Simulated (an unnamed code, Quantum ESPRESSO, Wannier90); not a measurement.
# Ballistic channels from Wannier functions: straight Sn chain, spacing 2.75 Å, part 2 of 5

Aim: a Wannier model and the conductance steps that follow from it, for this wire: straight Sn chain, spacing 2.75 Å.

Quantum ESPRESSO 7.5 and Wannier90 3.1.0; plane-wave DFT, PBE, GBRV ultrasoft pseudopotentials; cross-check by the unnamed code with PAW datasets.

So far. Step 2 (Self-consistent run): The run needed 12 iterations to bring the estimated error under 1e-07 Ry.

### 4. Neighbour list from wannier90 -pp

Level of this step: maximally localised Wannier functions and ballistic conductance; plane-wave DFT, PBE, GBRV ultrasoft pseudopotentials (Wannier90).

The .win file sets projections and windows: states in the frozen window are kept exactly, the outer window gives room to disentangle.

The input, wan.win:

```
num_wann = 4
num_bands = 17
num_iter = 200
num_print_cycles = 20
conv_tol = 1e-8
conv_window = 5
guiding_centres = true
dis_num_iter = 1500
dis_conv_tol = 1e-8
dis_win_min = -13.1361
dis_win_max = 6.8639
dis_froz_max = -0.6361
search_shells = 120
fermi_energy = -2.1361

transport = true
transport_mode = bulk
one_dim_axis = z
dist_cutoff = 19.15
dist_cutoff_mode = one_dim
tran_win_min = -4.0
tran_win_max = 2.0
tran_energy_step = 0.02

bands_plot = true
bands_num_points = 96
begin kpoint_path
G 0.0 0.0 0.0 Z 0.0 0.0 0.5
end kpoint_path

begin projections
Sn:s;p
end projections

begin unit_cell_cart
ang
  8.0000000000 0.0000000000 0.0000000000
  0.0000000000 8.0000000000 0.0000000000
  0.0000000000 0.0000000000 2.7500000000
end unit_cell_cart

begin atoms_frac
  Sn 0.0000000000 0.0000000000 0.0000000000
end atoms_frac

mp_grid = 1 1 14
begin kpoints
  0.0 0.0 0.0000000000
  0.0 0.0 0.0714285714
  0.0 0.0 0.1428571429
  0.0 0.0 0.2142857143
  0.0 0.0 0.2857142857
  0.0 0.0 0.3571428571
  0.0 0.0 0.4285714286
  0.0 0.0 0.5000000000
  0.0 0.0 0.5714285714
  0.0 0.0 0.6428571429
  0.0 0.0 0.7142857143
  0.0 0.0 0.7857142857
  0.0 0.0 0.8571428571
  0.0 0.0 0.9285714286
end kpoints
```

Command:

```console
OMP_NUM_THREADS=1 wannier90.x -pp wan > wan.pp.log
```

Log:

```text
+---------------------------------------------------+
             |                                                   |
             |                   WANNIER90                       |
             |                                                   |
             +---------------------------------------------------+
             |                                                   |
             |        Welcome to the Maximally-Localized         |
             |        Generalized Wannier Functions code         |
             |                             |
             |                                                   |
             |                                                   |
             |  Wannier90 Developer Group:                       |
             |    Giovanni Pizzi    (EPFL)                       |
             |    Valerio Vitale    (Cambridge)                  |
             |    David Vanderbilt  (Rutgers University)         |
             |    Nicola Marzari    (EPFL)                       |
             |    Ivo Souza         (Universidad del Pais Vasco) |
             |    Arash A. Mostofi  (Imperial College London)    |
             |    Jonathan R. Yates (University of Oxford)       |
             |                                                   |
             |  For the full list of Wannier90 3.x authors,      |
             |  please check the code documentation and the      |
             |  README on the GitHub page of the code            |
             |                                                   |
             |                                                   |
             |  Please cite                                      |
             |                                                   |
             |  [ref] "Wannier90 as a community code:            |
             |        new features and applications",            |
             |        G. Pizzi et al., J. Phys. Cond. Matt. 32,  |
             |        165902 (2020).                             |
             |            |
             |                                                   |
             |  in any publications arising from the use of      |
             |  this code. For the method please cite            |
             |                                                   |
             |  [ref] "Maximally Localized Generalised Wannier   |
             |         Functions for Composite Energy Bands"     |
             |         N. Marzari and D. Vanderbilt              |
             |         Phys. Rev. B 56 12847 (1997)              |
             |                                                   |
             |  [ref] "Maximally Localized Wannier Functions     |
             |         for Entangled Energy Bands"               |
             |         I. Souza, N. Marzari and D. Vanderbilt    |
             |         Phys. Rev. B 65 035109 (2001)             |
             |                                                   |
             |                                                   |
             | Copyright (c) 1996-2020                           |
             |        The Wannier90 Developer Group and          |
             |        individual contributors                    |
             |                                                   |
             |      Release: 3.1.0        5th March    2020      |
             |                                                   |
             | This program is free software; you can            |
             | redistribute it and/or modify it under the terms  |
             | of the GNU General Public License as published by |
             | the Free Software Foundation; either version 2 of |
             | the License, or (at your option) any later version|
             |                                                   |
             | This program is distributed in the hope that it   |
             | will be useful, but WITHOUT ANY WARRANTY; without |
             | even the implied warranty of MERCHANTABILITY or   |
             | FITNESS FOR A PARTICULAR PURPOSE. See the GNU     |
             | General Public License for more details.          |
             |                                                   |
             | You should have received a copy of the GNU General|
             | Public License along with this program; if not,   |
             | write to the Free Software Foundation, Inc.,      |
             | 675 Mass Ave, Cambridge, MA 02139, USA.           |
             |                                                   |
             +---------------------------------------------------+
[date or host left out]
             +---------------------------------------------------+

 ******************************************************************************
 * -> Using CODATA 2006 constant values                                       *
 *    (                      *
 * -> Using Bohr value from CODATA                                            *
 ******************************************************************************

 Running in serial (with parallel executable)

                                    ------
                                    SYSTEM
                                    ------

                              Lattice Vectors (Ang)
                    a_1     8.000000   0.000000   0.000000
                    a_2     0.000000   8.000000   0.000000
                    a_3     0.000000   0.000000   2.750000

                   Unit Cell Volume:     176.00000  (Ang^3)

                        Reciprocal-Space Vectors (Ang^-1)
                    b_1     0.785398   0.000000   0.000000
                    b_2     0.000000   0.785398   0.000000
                    b_3     0.000000   0.000000   2.284795

 *----------------------------------------------------------------------------*
 |   Site       Fractional Coordinate          Cartesian Coordinate (Ang)     |
 +----------------------------------------------------------------------------+
 | Sn   1   0.00000   0.00000   0.00000   |    0.00000   0.00000   0.00000    |
 *----------------------------------------------------------------------------*
                                ------------
                                K-POINT GRID
                                ------------

             Grid size =  1 x  1 x 14      Total points =   14

 *---------------------------------- MAIN ------------------------------------*
 |  Number of Wannier Functions               :                 4             |
 |  Number of Objective Wannier Functions     :                 4             |
[...]
|  Write on-site energies <0n|H|0n> to file  :                 F             |
 |  Use guiding centre to control phases      :                 T             |
 |  Use phases for initial projections        :                 F             |
 |  Iterations before starting guiding centres:                 0             |
 |  Iterations between using guiding centres  :                 1             |
 *----------------------------------------------------------------------------*
 *------------------------------- DISENTANGLE --------------------------------*
 |  Using band disentanglement                :                 T             |
 |  Total number of iterations                :              1500             |
 |  Mixing ratio                              :             0.500             |
 |  Convergence tolerence                     :         1.000E-08             |
 |  Convergence window                        :                 3             |
 *----------------------------------------------------------------------------*
 *-------------------------------- PLOTTING ----------------------------------*
 |  Plotting interpolated bandstructure       :                 T             |
 |   Number of K-path sections                :                 1             |
 |   Divisions along first K-path section     :                96             |
 |   Output format                            :           gnuplot             |
 |   Output mode                              :               s-k             |
 *----------------------------------------------------------------------------*
 |   K-space path sections:                                                   |
 |    From: G       0.000  0.000  0.000     To: Z       0.000  0.000  0.500   |
 *----------------------------------------------------------------------------*
 *------------------------------- TRANSPORT ----------------------------------*
 |  Transport mode                            :              bulk             |
 |   Hamiltonian from external files          :                 F             |
 |   System extended in                       :                 z             |
 |   Centre of the unit cell to which WF are translated (fract. coords):      |
 |                                       0.000000,    0.000000,    0.000000   |
 |  Fermi energy (eV)                         :            -2.136             |
 *----------------------------------------------------------------------------*

 *---------------------------------- K-MESH ----------------------------------*
 +----------------------------------------------------------------------------+
 |                    Distance to Nearest-Neighbour Shells                    |
 |                    ------------------------------------                    |
 |          Shell             Distance (Ang^-1)          Multiplicity         |
 |          -----             -----------------          ------------         |
 |             1                   0.163200                      2            |
 |             2                   0.326399                      2            |
 |             3                   0.489599                      2            |
 |             4                   0.652798                      2            |
 |             5                   0.785398                      4            |
 |             6                   0.802175                      8            |
 |             7                   0.815998                      2            |
 |             8                   0.850521                      8            |
 |             9                   0.925504                      8            |
 |            10                   0.979198                      2            |
 |            11                   1.021272                      8            |
 |            12                   1.110721                      4            |
 |            13                   1.122646                      8            |
 |            14                   1.132565                      8            |
 |            15                   1.142397                      2            |
 |            16                   1.157686                      8            |
[...]
|           113                   2.850542                     16            |
 |           114                   2.856139                      8            |
 |           115                   2.866193                      8            |
 |           116                   2.873806                     16            |
 |           117                   2.881760                     16            |
 |           118                   2.883420                      8            |
 |           119                   2.885458                     16            |
 |           120                   2.906063                     16            |
 +----------------------------------------------------------------------------+
 | The b-vectors are chosen automatically                                     |
 | The following shells are used:   1,  5                                     |
 +----------------------------------------------------------------------------+
 |                        Shell   # Nearest-Neighbours                        |
 |                        -----   --------------------                        |
 |                          1               2                                 |
 |                          5               4                                 |
 +----------------------------------------------------------------------------+
 | Completeness relation is fully satisfied [Eq. (B1), PRB 56, 12847 (1997)]  |
 +----------------------------------------------------------------------------+
 |                  b_k Vectors (Ang^-1) and Weights (Ang^2)                  |
 |                  ----------------------------------------                  |
 |            No.         b_k(x)      b_k(y)      b_k(z)        w_b           |
 |            ---        --------------------------------     --------        |
 |             1         0.000000    0.000000    0.163200    18.772916        |
 |             2         0.000000    0.000000   -0.163200    18.772916        |
 |             3         0.785398    0.000000    0.000000     0.810569        |
 |             4         0.000000    0.785398    0.000000     0.810569        |
 |             5         0.000000   -0.785398    0.000000     0.810569        |
 |             6        -0.785398    0.000000    0.000000     0.810569        |
 +----------------------------------------------------------------------------+
 |                           b_k Directions (Ang^-1)                          |
 |                           -----------------------                          |
 |            No.           x           y           z                         |
 |            ---        --------------------------------                     |
 |             1         0.000000    0.000000    0.163200                     |
 |             2         0.785398    0.000000    0.000000                     |
 |             3         0.000000    0.785398    0.000000                     |
 +----------------------------------------------------------------------------+

 *============================================================================*

 Starting a new Wannier90 calculation ...

 Exiting... wan.nnkp written.
```

Hardware: 1 MPI rank of Arm Neoverse V1, shared host.

### 5. Overlaps and projections

pw2wannier90.x computes the overlaps between neighbouring k-points and the projections.

The input, wan.p2w.in:

```
&inputpp
  prefix = 'nscf'
  outdir = './out'
  seedname = 'wan'
  write_mmn = .true.
  write_amn = .true.
  write_unk = .false.
/
```

Command:

```console
OMP_NUM_THREADS=1 mpirun -n 2 pw2wannier90.x -in wan.p2w.in > wan.p2w.out
```

Log:

```text
[banner, memory and clock lines left out]
Program PW2WANNIER v.7.5 starts

          URL

     Reading nscf_save data

     ./out/nscf.save/

     IMPORTANT: XC functional enforced from input :
     Exchange-correlation= PBE
                           (   1   4   3   4   0   0   0)
     Any further DFT definition will be discarded
     Please, verify this is what you really want

     negative rho (up, down):  1.029E-06 0.000E+00
     Reading collected, re-writing distributed wavefunctions

      Spin CASE ( default = unpolarized )

  Wannier mode is: standalone

  -----------------
  *** Reading nnkp
  -----------------

  Checking info from wannier.nnkp file

  - Real lattice is ok
  - Reciprocal lattice is ok
  - K-points are ok
  - Number of wannier functions is ok (  4)
  - All guiding functions are given

  Projections:
    0.000000    0.000000    0.000000  0  1  1    1.000000
    0.000000    0.000000    0.000000  1  1  1    1.000000
    0.000000    0.000000    0.000000  1  2  1    1.000000
    0.000000    0.000000    0.000000  1  3  1    1.000000

  Reading data about k-point neighbours

  All neighbours are found

  Opening pp-files

  *** Compute  A projections

  Number of local k points =       14
       1       2       3       4       5       6       7       8       9      10
      11      12      13      14
  AMN calculated

  ---------------
  *** Compute  M
  ---------------

  Number of local k points =       14
       1       2       3       4       5       6       7       8       9      10
      11      12      13      14
  MMN calculated

  *** Orbital terms are not computed

  *** SHC terms are not computed

  ----------------
  *** Write bands
  ----------------

  *** Plot info is not printed

  *** Parity info is not printed

  ------------
  *** Stop pp
  ------------

     Internal routines:
```

(Continued in part 3 of 5.)

[Logs are printed without paths, hosts, clocks, repeated set-up lines and the standing remarks that a program may print on its own settings, such as how far it seeks lower states.]

[Hosts, paths, dates, database ids (printed as entryN), source tags and the programs' standing remarks are cut or masked in the printed files.]

[Maps of the electrostatic potential energy from the unnamed code leave out the sawtooth potential of an applied field or a dipole correction, so their vacuum need not be flat; planar profiles and work functions include it.]
